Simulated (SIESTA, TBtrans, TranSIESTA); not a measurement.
# K chain with an F atom on top of one atom (relaxed at zero bias, lead layers held): electron transport, part 3 of 5

Wanted: T(E) and the current-voltage curve of K chain with an F atom on top of one atom (relaxed at zero bias, lead layers held). The current runs along the third cell vector; the first and last atoms are layers of the leads.

SIESTA 5.4.2, TranSIESTA 5.4.2 and TBtrans 5.4.2; PBE, numerical atomic orbitals (DZP), PseudoDojo norm-conserving files converted to PSML; Green functions with half-infinite leads (the session's first sound run).

So far, transmission at the Fermi level: step 5 (transmission at zero bias) 0.574. Also open channels of the lead: step 5 1.000.

## (6) The open system under bias, bias 0.1 V

This step: PBE, numerical atomic orbitals (DZP), PseudoDojo norm-conserving files converted to PSML; open system by non-equilibrium Green functions (TranSIESTA 5.4.2).

The lower lead's level is set to +0.05 eV and the upper one's to -0.05 eV. The run starts from the density of the voltage before, since a large jump in bias often fails to converge.

DEV.fdf reads:

```
SystemLabel DEV
NumberOfAtoms 10
NumberOfSpecies 2
%block ChemicalSpeciesLabel
  1 19 K
  2 9 F
%endblock ChemicalSpeciesLabel
LatticeConstant 1.0 Ang
%block LatticeVectors
  9.000000 0.000000 0.000000
  0.000000 9.000000 0.000000
  0.000000 0.000000 36.900000
%endblock LatticeVectors
AtomicCoordinatesFormat Ang
%block AtomicCoordinatesAndAtomicSpecies
  4.500000 4.500000 2.050000 1
  4.500000 4.500000 6.150000 1
  4.533087 4.500000 10.346603 1
  4.341826 4.500000 14.412952 1
  4.574560 4.500002 18.450846 1
  6.832119 4.499990 18.447337 2
  4.341561 4.500000 22.487109 1
  4.533239 4.500000 26.552769 1
  4.500000 4.500000 30.750000 1
  4.500000 4.500000 34.850000 1
%endblock AtomicCoordinatesAndAtomicSpecies
XC.Functional GGA
XC.Authors PBE
PAO.BasisSize DZP
PAO.EnergyShift 0.01 Ry
PAO.SplitNorm 0.15
Mesh.Cutoff 300 Ry
ElectronicTemperature 300 K
Spin non-polarized
MaxSCFIterations 120
SCF.MustConverge true
SCF.DM.Tolerance 0.002
SCF.H.Tolerance 0.03 eV
TS.SCF.DM.Tolerance 0.0001
TS.SCF.H.Tolerance 3.675e-04 Ry
SCF.Mixer.Method Pulay
SCF.Mixer.Weight 0.1
SCF.Mixer.History 4
WriteMullikenPop 1
%block kgrid.MonkhorstPack
  1 0 0 0.0
  0 1 0 0.0
  0 0 5 0.0
%endblock kgrid.MonkhorstPack
%block TS.Elecs
  Left
  Right
%endblock TS.Elecs
%block TS.Elec.Left
  HS ELEC.TSHS
  DM-init bulk
  chemical-potential Left
  semi-inf-direction -A3
  electrode-position 1
  bulk true
  Eta 0.0001 eV
  Out-of-core true
  tbt.Out-of-core false
%endblock TS.Elec.Left
%block TS.Elec.Right
  HS ELEC.TSHS
  DM-init bulk
  chemical-potential Right
  semi-inf-direction +A3
  electrode-position end -1
  bulk true
  Eta 0.0001 eV
  Out-of-core true
  tbt.Out-of-core false
%endblock TS.Elec.Right
%block TS.ChemPots
  Left
  Right
%endblock TS.ChemPots
%block TS.ChemPot.Left
  mu V/2
  contour.eq
    begin
      C-Left
      T-Left
    end
%endblock TS.ChemPot.Left
%block TS.Contour.C-Left
  part circle
  from -60.0 eV + V/2 to -10 kT + V/2
  points 40
  method g-legendre
%endblock TS.Contour.C-Left
%block TS.Contour.T-Left
  part tail
  from prev to inf
  points 10
  method g-fermi
%endblock TS.Contour.T-Left
%block TS.ChemPot.Right
  mu -V/2
  contour.eq
    begin
      C-Right
      T-Right
    end
%endblock TS.ChemPot.Right
%block TS.Contour.C-Right
  part circle
  from -60.0 eV - V/2 to -10 kT - V/2
  points 40
  method g-legendre
%endblock TS.Contour.C-Right
%block TS.Contour.T-Right
  part tail
  from prev to inf
  points 10
  method g-fermi
%endblock TS.Contour.T-Right
TS.Elecs.Neglect.Principal true
TS.Contours.Eq.Pole 2.5 eV
%block TS.Contours.nEq
  neq
%endblock TS.Contours.nEq
%block TS.Contour.nEq.neq
  part line
  from -|V|/2 - 5 kT to |V|/2 + 5 kT
  delta 0.02 eV
  method mid-rule
%endblock TS.Contour.nEq.neq
SaveElectrostaticPotential true
DM.UseSaveDM true
SolutionMethod transiesta
TS.Voltage 0.1 eV
TS.SCF.dQ.Converge false
TS.Contours.nEq.Eta 0.005 eV
```

Started as:

```bash
> OMP_NUM_THREADS=1 mpirun -n 4 siesta DEV.fdf > main.scf0.1.out
```

The log of the run:

```text
[set-up: chosen lines alone; mixer, timer, moment and ruler lines and repeats of a warning are left out throughout]
                           *  WELCOME TO SIESTA  *
reinit: Reading from file DEV.fdf
reinit: System Label: DEV
Semicore shell(s) with  8 electrons included in the valence for K
# WARNING: This information might be incomplete!
siesta: System type = bulk
initatomlists: Number of atoms, orbitals, and projectors:     10    94   175
redata: Spin configuration                          = none
redata: Mesh Cutoff                                 =   300.0000 Ry
redata: Max. number of SCF Iter                     =      120
Total number of electrons:    88.000000
siesta: k-grid: Number of k-points = 3
ts: Voltage                                         =    0.1000 Volts
ts: Electronic temperature                          =  300.000000 K
ts: Solution method                                 =    BTD
ts:           >> Electrodes <<
ts: >> Left
ts:   Semi-infinite direction for electrode         = negative wrt. E3
ts:   Chemical shift                                =    0.050000 eV
ts:   Electronic temperature                        =  300.000000 K
ts:   Bulk H, S in electrode region                 =    T
ts: >> Right
ts:   Semi-infinite direction for electrode         = positive wrt. E3
ts:   Chemical shift                                =   -0.050000 eV
ts:   Electronic temperature                        =  300.000000 K
ts:   Bulk H, S in electrode region                 =    T
ts:            >> Residual contour <<
ts:    Number of poles                              =   16
ts:    Number of poles                              =   16
ts:          >> Equilibrium contour <<
ts:         >> non-Equilibrium contour <<
 Left principal cell is perfect!
 Right principal cell is perfect!
Attempting to read DM, EDM from TSDE file... Succeeded...
                     *  WELCOME TO TRANSIESTA  *
InitMesh: MESH = 96 x 96 x 400 = 3686400
InitMesh: Mesh cutoff (required, used) =   300.000   314.456 Ry
[...]
transiesta: Charge distribution, target =     88.00000
Total charge                  [Q]  :     87.94455
Device                        [D]  :     51.69753
Left                          [E1] :    17.72939
Left                 / device [C1] :     0.25880
Right                         [E2] :    17.72939
Right                / device [C2] :     0.25883
Other                         [O]  :      0.27061
Excess charge                [dQ]  : -5.54466E-02
ts-q:         D        E1        C1        E2        C2         dQ
ts-q:    51.693    17.729     0.266    17.729     0.251 -0.605E-01
[...]
iscf     Eharris(eV)        E_KS(eV)     FreeEng(eV)     dDmax    Ef(eV) dHmax(eV)
ts-scf:    1    -9595.681844    -9595.716818    -9595.716818  0.024816 -2.306367  0.281847
ts-q:    51.706    17.729     0.255    17.729     0.263 -0.468E-01
ts-scf:    2    -9595.783247    -9595.758221    -9595.758221  0.021212 -2.306367  0.265437
ts-q:    51.695    17.729     0.260    17.729     0.257 -0.581E-01
ts-scf:    3    -9595.699295    -9595.730888    -9595.730888  0.009020 -2.306367  0.041273
ts-q:    51.699    17.729     0.261    17.729     0.257 -0.538E-01
ts-scf:    4    -9595.753944    -9595.742523    -9595.742523  0.002204 -2.306367  0.029627
ts-q:    51.697    17.729     0.260    17.729     0.257 -0.562E-01
ts-scf:    5    -9595.730219    -9595.736343    -9595.736343  0.002259 -2.306367  0.013974
ts-q:    51.698    17.729     0.260    17.729     0.257 -0.557E-01
ts-scf:    6    -9595.739177    -9595.737765    -9595.737765  0.000741 -2.306367  0.007298
ts-q:    51.698    17.729     0.259    17.729     0.258 -0.554E-01
ts-scf:    7    -9595.740071    -9595.738919    -9595.738919  0.000648 -2.306367  0.000923
ts-q:    51.698    17.729     0.259    17.729     0.258 -0.555E-01
ts-scf:    8    -9595.738386    -9595.738652    -9595.738652  0.000016 -2.306367  0.000678
SCF Convergence by DM+H criterion
max |DM_out - DM_in|         :     0.0000163652
max |H_out - H_in|      (eV) :     0.0006776517
     Q(TS) - Q(dev)          :    -0.0554931446
SCF cycle converged after 8 iterations
[...]
siesta: E_KS(eV) =            -8018.8303
[...]
Max    0.176440    constrained
[...]
Max    0.176440    constrained
[...]
transiesta: Charge distribution, target =     88.00000
Total charge                  [Q]  :     87.94451
Device                        [D]  :     51.69768
Left                          [E1] :    17.72939
Left                 / device [C1] :     0.25930
Right                         [E2] :    17.72939
Right                / device [C2] :     0.25813
Other                         [O]  :      0.27061
Excess charge                [dQ]  : -5.54931E-02
[...]
siesta: Final energy (eV):
siesta:  Band Struct. =   -1689.512833
siesta:       Kinetic =    2967.789652
siesta:       Hartree =    4798.455376
siesta:         Edftu =       0.000000
siesta:       Eso     =       0.000000
siesta:    Ext. field =       0.000000
siesta:         Exch. =   -1595.083699
siesta:         Corr. =    -113.179498
siesta:     Bulk bias =       0.000000
siesta:   Exch.-corr. =   -1708.263197
siesta:  Ion-electron =  -12650.119989
siesta:       Ion-ion =   -1426.692187
siesta:       Ekinion =       0.000000
siesta: D3 dispersion =       0.000000
siesta:         Total =   -8018.830345
ts:         E-dN  =      -0.070622
ts:     Band Stru =    -962.934239
ts:       Kinetic =    1848.344221
ts:      Ion-elec =  -13107.582865
ts:         Total =   -9595.738652
siesta:         Fermi =      -2.306367
siesta: Atomic forces (eV/Ang):
siesta:      1    0.000137    0.000000    0.002238
siesta:      2   -0.001069    0.000000   -0.114066
siesta:      3    0.006048   -0.000000    0.127277
siesta:      4   -0.000480   -0.000000   -0.006787
siesta:      5   -0.027731    0.000000   -0.011897
siesta:      6    0.017948   -0.000001    0.009903
siesta:      7    0.002433   -0.000000    0.010220
siesta:      8    0.006294   -0.000000   -0.176440
siesta:      9   -0.001430    0.000000    0.163223
siesta:     10    0.000118    0.000000   -0.010292
siesta: ----------------------------------------
siesta:    Tot    0.002268   -0.000001   -0.006622
[...]
WARNING: BASIS_ENTHALPY and BASIS_HARRIS_ENTHALPY files are deprecated. They will be removed in future releases.
[...]
Mulliken Atomic Populations:
Atom #   charge [q] valence [e]  Species
     1    -0.000008    9.000008  K
     2     0.005659    8.994341  K
     3     0.000623    8.999377  K
     4     0.151455    8.848545  K
     5     0.323972    8.676028  K
     6    -0.592578    7.592578  F
     7     0.167442    8.832558  K
     8    -0.007312    9.007312  K
     9     0.006138    8.993862  K
    10     0.000101    8.999899  K
--------------------
 Total     0.055493
dhscf: Vacuum level (max, mean) =    0.729185    0.060937 eV
[...]
Job completed
Job completed
```

It took 13 s on 4 MPI ranks of Arm Neoverse V2, shared host; peak memory 1.2 GiB.

This step gave:

```
excess charge of the open region : -0.0555 e
```

Electrostatic, mean over the points within 1.5 Å of the atoms' projections. Table of potential energy less that at 0 V, bias 0.1 V by z:

```tsv
z (Å)	potential energy less that at 0 V, bias 0.1 V (eV)
0	0.0500
2	0.0490
4	0.0484
6	0.0498
8	0.0452
10	0.0214
12	0.0171
14	0.0320
16	0.0293
18	0.00254
20	-0.0228
22	-0.0354
24	-0.0252
26	-0.0175
28	-0.0346
30	-0.0515
32	-0.0489
34	-0.0489
36	-0.0498
```

The open region is not held to a fixed charge; it ends 0.056 electron under neutrality, which can shift levels. Over a third of the bias falls in the electrode layers or within 2 Å of them; a longer scattering region was not tried.

## (7) Transmission and current under bias, bias 0.1 V

This step: PBE, numerical atomic orbitals (DZP), PseudoDojo norm-conserving files converted to PSML; open system by non-equilibrium Green functions (TBtrans 5.4.2).

The transmission is formed anew from the Hamiltonian under bias, and the current is its integral weighted by the difference of the leads' Fermi functions.

TBT.fdf reads:

```
TS.Voltage 0.1 eV
%block TBT.k
  1 0 0 0.0
  0 1 0 0.0
  0 0 1 0.0
%endblock TBT.k
%block TBT.Contour.line
  from -2.0125 eV to 2.0125 eV
  delta 0.025 eV
  method mid-rule
%endblock TBT.Contour.line
TBT.T.Bulk true
TBT.DOS.Gf true
TBT.T.Eig 3
TBT.Elecs.Eta 0.0001 eV
TBT.DOS.A true
TBT.Current.Orb true
%include DEV.fdf
```

Started as:

```bash
> OMP_NUM_THREADS=1 mpirun -n 4 tbtrans TBT.fdf > main.tbt0.1.out
```

The log of the run:

```text
[set-up: chosen lines alone; mixer, timer, moment and ruler lines and repeats of a warning are left out throughout]
                           *  WELCOME TO TBtrans  *
reinit: Reading from file TBT.fdf
reinit: System Label: DEV
tbt: Number of transport k-points = 1
tbt: Electronic temperature (reference)             =  300.0000 K
tbt: Voltage                                        =    0.1000 Volts
tbt:           >> Electrodes <<
tbt: >> Left
tbt:   Chemical shift                               =    0.050000 eV
tbt:   Electronic temperature                       =  300.000000 K
tbt:   Electrode self-energy imaginary Eta          =  0.1000E-03 eV
tbt: >> Right
tbt:   Chemical shift                               =   -0.050000 eV
tbt:   Electronic temperature                       =  300.000000 K
tbt:   Electrode self-energy imaginary Eta          =  0.1000E-03 eV
ts:              >> TBtrans contour <<
 Left principal cell is perfect!
 Right principal cell is perfect!
Region (6): [A]-device
  [ 3 -- 8 ]
  [ 1 -- 2 ]
  [ 3 -- 4 ]
  [ 9 -- 10 ]
  [ 7 -- 8 ]
Region (3): [TRI] device region
tbt: [memory] sum of electrode and sparse: 216.227 kB
tbt: Estimated file size of DEV.TBT.nc: 1.876 MB
[...]
Currents (ensure entire Fermi function window):
Left -> Right, V [V] / I [A]: 0.100000     V / 0.217019E-05 A
Left -> Right, V [V] / P [W]: 0.100000     V / -.100655E-06 W
```

Elapsed: 0.65 s, on 4 MPI ranks; peak memory 0.19 GiB.

Numbers from this step:

| Item | Value |
| --- | --- |
| transmission at the Fermi level | 0.5707 |
| current | 4.34e-6 A, both spins |

One spin; bias 0.1 V; set to 0 where a lead has no channel. Table of transmission by energy, zero at the mean Fermi level:

energy (eV), transmission and a bar:
```
   -2.000      0.000 
   -1.900      0.000 
   -1.800      0.000 
   -1.700      0.000 
   -1.600      0.000 
   -1.500      0.000 
   -1.400      0.000 
   -1.300      0.000 
   -1.200      0.000 
   -1.100      0.000 
   -1.000      0.000 
   -0.900      0.000 
   -0.800      0.000 
   -0.700      0.000 
   -0.600      0.000 
   -0.500      0.030 #
   -0.400      0.064 ##
   -0.300      0.146 ####
   -0.200      0.299 #########
   -0.100      0.469 ##############
    0.000      0.571 #################
    0.100      0.603 ##################
    0.200      0.607 ##################
    0.300      0.617 ###################
    0.400      0.649 ###################
    0.500      0.710 #####################
    0.600      0.794 ########################
    0.700      0.884 ###########################
    0.800      0.956 #############################
    0.900      0.993 ##############################
    0.975      0.999 ##############################
    1.000      0.999 ##############################
    1.100      0.986 ##############################
    1.200      0.968 #############################
    1.300      0.948 ############################
    1.400      0.917 ############################
    1.500      0.835 #########################
    1.600      0.221 #######
    1.650      0.448 #############
    1.700      0.060 ##
    1.800      0.079 ##
    1.900      0.145 ####
    2.000      0.231 #######
```

The current is 4.34 μA for both spins, so I/V is 0.560 G0. TBtrans prints one spin, half of that. By hand: Landauer's sum over the window from -0.05 to 0.05 eV: T at five even points is 0.530, 0.553, 0.571, 0.584, 0.593, Simpson's rule gives a mean of 0.568, and I ≈ 77.48 µS × 0.568 × 0.1 V = 4.40 μA, with sharp Fermi edges.

## (8) The open system under bias, bias 0.2 V

This step: PBE, numerical atomic orbitals (DZP), PseudoDojo norm-conserving files converted to PSML; open system by non-equilibrium Green functions (TranSIESTA 5.4.2).

The bias moves on to 0.2 V from the last converged density.

DEV.fdf, as its differences from that of step 6:

```diff
@@ -133,3 +133,3 @@
 SolutionMethod transiesta
-TS.Voltage 0.1 eV
+TS.Voltage 0.2 eV
 TS.SCF.dQ.Converge false
```

Started as:

```bash
> OMP_NUM_THREADS=1 mpirun -n 4 siesta DEV.fdf > main.scf0.2.out
```

The log of the run:

```text
[...]
initatomlists: Number of atoms, orbitals, and projectors:     10    94   175
siesta: k-grid: Number of k-points = 3
ts: Voltage                                         =    0.2000 Volts
Attempting to read DM, EDM from TSDE file... Succeeded...
InitMesh: MESH = 96 x 96 x 400 = 3686400
[...]
iscf     Eharris(eV)        E_KS(eV)     FreeEng(eV)     dDmax    Ef(eV) dHmax(eV)
[...]
ts-scf:    6    -9595.723631    -9595.721155    -9595.721155  0.000810 -2.306367  0.008903
ts-q:    51.698    17.729     0.260    17.729     0.257 -0.558E-01
[...]
ts-q:    51.698    17.729     0.260    17.729     0.257 -0.557E-01
ts-scf:    9    -9595.723189    -9595.723265    -9595.723265  0.000060 -2.306367  0.000947
[...]
SCF Convergence by DM+H criterion
max |DM_out - DM_in|         :     0.0000600152
max |H_out - H_in|      (eV) :     0.0009470158
     Q(TS) - Q(dev)          :    -0.0557294390
SCF cycle converged after 9 iterations
Total charge                  [Q]  :     87.94427
Excess charge                [dQ]  : -5.57294E-02
siesta:         Total =   -8018.814959
siesta:         Fermi =      -2.306367
dhscf: Vacuum level (max, mean) =    0.725901    0.059347 eV
Job completed
```

The job ended after 14 s (4 MPI ranks; peak memory 1.2 GiB).

Electrostatic, mean over the points within 1.5 Å of the atoms' projections. Table of potential energy less that at 0 V, bias 0.2 V by z:

```tsv
z (Å)	potential energy less that at 0 V, bias 0.2 V (eV)
0	0.100
2	0.0980
4	0.0969
6	0.0997
8	0.0907
10	0.0427
12	0.0334
14	0.0637
16	0.0569
18	-1.8e-4
20	-0.0523
22	-0.0751
24	-0.0529
26	-0.0380
28	-0.0710
30	-0.103
32	-0.0980
34	-0.0979
36	-0.0996
```

The open region is not held to a fixed charge; it ends 0.056 electron under neutrality, which can shift levels. Over a third of the bias falls in the electrode layers or within 2 Å of them; a longer scattering region was not tried.

## (9) Transmission and current under bias, bias 0.2 V

This step: PBE, numerical atomic orbitals (DZP), PseudoDojo norm-conserving files converted to PSML; open system by non-equilibrium Green functions (TBtrans 5.4.2).

TBT.fdf, as its differences from that of step 7:

```diff
@@ -1,2 +1,2 @@
-TS.Voltage 0.1 eV
+TS.Voltage 0.2 eV
 %block TBT.k
```

Started as:

```bash
> OMP_NUM_THREADS=1 mpirun -n 4 tbtrans TBT.fdf > main.tbt0.2.out
```

The log of the run:

```text
[set-up: chosen lines alone; mixer, timer, moment and ruler lines and repeats of a warning are left out throughout]
                           *  WELCOME TO TBtrans  *
reinit: Reading from file TBT.fdf
reinit: System Label: DEV
tbt: Number of transport k-points = 1
tbt: Electronic temperature (reference)             =  300.0000 K
tbt: Voltage                                        =    0.2000 Volts
tbt:           >> Electrodes <<
tbt: >> Left
tbt:   Chemical shift                               =    0.100000 eV
tbt:   Electronic temperature                       =  300.000000 K
[...]
tbt:   Chemical shift                               =   -0.100000 eV
tbt:   Electronic temperature                       =  300.000000 K
tbt:   Electrode self-energy imaginary Eta          =  0.1000E-03 eV
ts:              >> TBtrans contour <<
 Left principal cell is perfect!
 Right principal cell is perfect!
Region (6): [A]-device
  [ 3 -- 8 ]
  [ 1 -- 2 ]
  [ 3 -- 4 ]
  [ 9 -- 10 ]
  [ 7 -- 8 ]
Region (3): [TRI] device region
tbt: [memory] sum of electrode and sparse: 216.227 kB
tbt: Estimated file size of DEV.TBT.nc: 1.876 MB
[...]
Currents (ensure entire Fermi function window):
Left -> Right, V [V] / I [A]: 0.200000     V / 0.421124E-05 A
Left -> Right, V [V] / P [W]: 0.200000     V / -.390225E-06 W
```

It took 0.65 s on 4 MPI ranks; peak memory 0.19 GiB.

One spin; bias 0.2 V; set to 0 where a lead has no channel. The transmission by energy, zero at the mean Fermi level:

```tsv
energy (eV)	transmission
-2.000	0
-1.900	0
-1.800	0
-1.700	0
-1.600	0
-1.500	0
-1.400	0
-1.300	0
-1.200	0
-1.100	0
-1.000	0
-0.900	0
-0.800	0
-0.700	0
-0.600	0
-0.500	0.0402
-0.400	0.0717
-0.300	0.155
-0.200	0.301
-0.100	0.459
0.000	0.560
0.100	0.601
0.200	0.612
0.300	0.625
0.400	0.659
0.500	0.720
0.600	0.802
0.700	0.890
0.800	0.958
0.900	0.993
0.975	0.998
1.000	0.997
1.100	0.984
1.200	0.965
1.300	0.940
1.400	0.893
1.500	0.606
1.600	0.212
1.625	0.225
1.700	0.196
1.800	0.0851
1.900	0.146
2.000	0.239
```

The current is 8.42 μA for both spins, so I/V is 0.544 G0. TBtrans prints one spin, half of that.

(Part 3 of 5 ends here.)

[Logs are printed without paths, hosts, clocks, repeated set-up lines and the standing remarks that a program may print on its own settings, such as how far it seeks lower states.]

[Hosts, paths, dates, database ids (printed as entryN), source tags and the programs' standing remarks are cut or masked in the printed files.]

[The hand estimate by Mott's formula is printed only where it lies within 25 % of the full integral.]
